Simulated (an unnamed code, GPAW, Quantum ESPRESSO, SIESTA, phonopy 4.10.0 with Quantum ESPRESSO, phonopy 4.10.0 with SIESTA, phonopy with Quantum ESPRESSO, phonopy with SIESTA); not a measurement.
**KAl3 (Pm-3m): zone-centre modes from displaced atoms**

Aim: the zone-centre modes of KAl3 (Pm-3m) from the forces on displaced atoms, in more than one program.

Program: Quantum ESPRESSO 7.5. Level of theory: DFT LDA, scalar-relativistic, plane waves, JTH PAW pseudopotentials (first level). Results are calculated unless marked as measured.

The structure was built from a prototype and need not be the compound's stable phase.

**1. Set-up**

The structure is cubic, space group Pm-3m (No. 221). Conventional cell: a = 4.886 Å, b = 4.886 Å, c = 4.886 Å, α = 90.00°, β = 90.00°, γ = 90.00°. Nearest to K lie 12 Al at 3.45 Å. Nearest to Al lie 4 K at 3.45 Å and 8 Al at 3.45 Å. Farther neighbours are not listed.

**2. A probe with smearing**

A cheap run with smearing and empty bands tells whether the crystal has a gap, which sets the smearing width and the k meshes later on.

This step: DFT LDA, scalar-relativistic, plane waves, PAW; PAW set soft_1 (unnamed code).

input.yaml reads:

```yaml
crystal:
  lattice:
    - [4.88595171, 0.0, 0.0]
    - [0.0, 4.88595171, 0.0]
    - [0.0, 0.0, 4.88595171]
  atoms:
    - { symbol: K, position: [0.0, 0.0, 0.0] }
    - { symbol: Al, position: [0.0, 0.5, 0.5] }
    - { symbol: Al, position: [0.5, 0.0, 0.5] }
    - { symbol: Al, position: [0.5, 0.5, 0.0] }
kpoints:
  mp_grid: { grid: [4, 4, 4] }
hamiltonian:
  xc: lda
  pseudopotentials: { kind: paw, paw: { folder: soft_1 }, xc_functional: pbe }
scf:
  occupations: { method: gaussian, width: 0.1 }
output:
  forces: true
  stress: true
  eigenvalues: true
```

On the command line:

```bash
$ dft run input.yaml --threads 4 --pin off --max-ram 9216MiB --backend cpu --events-out ev --progress --plain --runs-dir out
```

Then come: the level's own cell, Quantum ESPRESSO LDA; forces on displaced atoms, Quantum ESPRESSO LDA (own cell); force constants by phonopy, Quantum ESPRESSO LDA (own cell); the level's own cell, SIESTA LDA SZP; displaced cells, SIESTA LDA SZP (own cell); from forces to phonons, SIESTA LDA SZP (own cell); the two compared: Quantum ESPRESSO LDA JTH PAW 40 (own cell) and SIESTA LDA SZP (own cell); displaced cells, GPAW LDA dzp; the ladder. Settings of the main run: X LDA, P JTH PAW, cutoff 40 Ry, smearing width 0.00735 Ry, 10×10×10 k-mesh, own relaxed cell on, 1×1×1 supercell, displacement 0.03 Å, n displaced cells 2.

Before running: what should come out for the highest and lowest optical mode, Quantum ESPRESSO LDA JTH PAW 40 (own cell); and highest optical zone-centre mode (first level)?

With Quantum ESPRESSO LDA the optical modes of KAl3 at the zone centre run from 33 to 258 cm⁻¹, so it is stable at Γ. Each in its own relaxed cell, SIESTA LDA SZP misses Quantum ESPRESSO LDA JTH PAW 40 by 18 % of its highest frequency (root mean square). Imaginary modes count as negative numbers here; near zero a small change of the force constants moves a frequency far, so these shares overstate differences in soft modes and another measure could rank the levels otherwise.

| Quantity | Value |
| --- | --- |
| highest and lowest optical mode, Quantum ESPRESSO LDA JTH PAW 40 (own cell) | 258 and 33 cm⁻¹ |
| highest and lowest optical mode, SIESTA LDA SZP (own cell) | 254 and -49 cm⁻¹ |
| highest optical zone-centre mode (no LO-TO term) (first level) | 258.0 cm⁻¹ |

No phonons were obtained from GPAW LDA dzp. Only SIESTA LDA SZP (own cell) has imaginary modes at the zone centre. These are harmonic frequencies at zero temperature: anharmonic shifts and linewidths and thermal expansion are left out. In a metal the frequencies hang on the k mesh and the smearing, most of all near Kohn anomalies. The unnamed code's run uses PAW files made for PBE under another functional. The structure is a hypothetical one, built on a prototype. The electrons are smeared by 0.1 eV in the forces, which acts like an electron temperature; in a metal or semimetal, modes can move by several per cent with it and with the k mesh.

Wall times in the study that this comes from, which may hold more runs than are used here (LDA, KAl3, 4 atoms), on shared hosts:

| program | run | k-mesh | cutoff | basis | supercell | hardware | wall time |
| --- | --- | --- | --- | --- | --- | --- | --- |
| unnamed code | SCF | 4×4×4 | 420 eV | – | – | 4 threads of Intel Xeon at 2.70GHz | 2.4 s |

[Host names and launcher messages were left out of these logs when they were recorded.]

[Logs are printed without paths, hosts, clocks, repeated set-up lines and the standing remarks that a program may print on its own settings, such as how far it seeks lower states.]

[Hosts, paths, dates, database ids (printed as entryN), source tags and the programs' standing remarks are cut or masked in the printed files.]
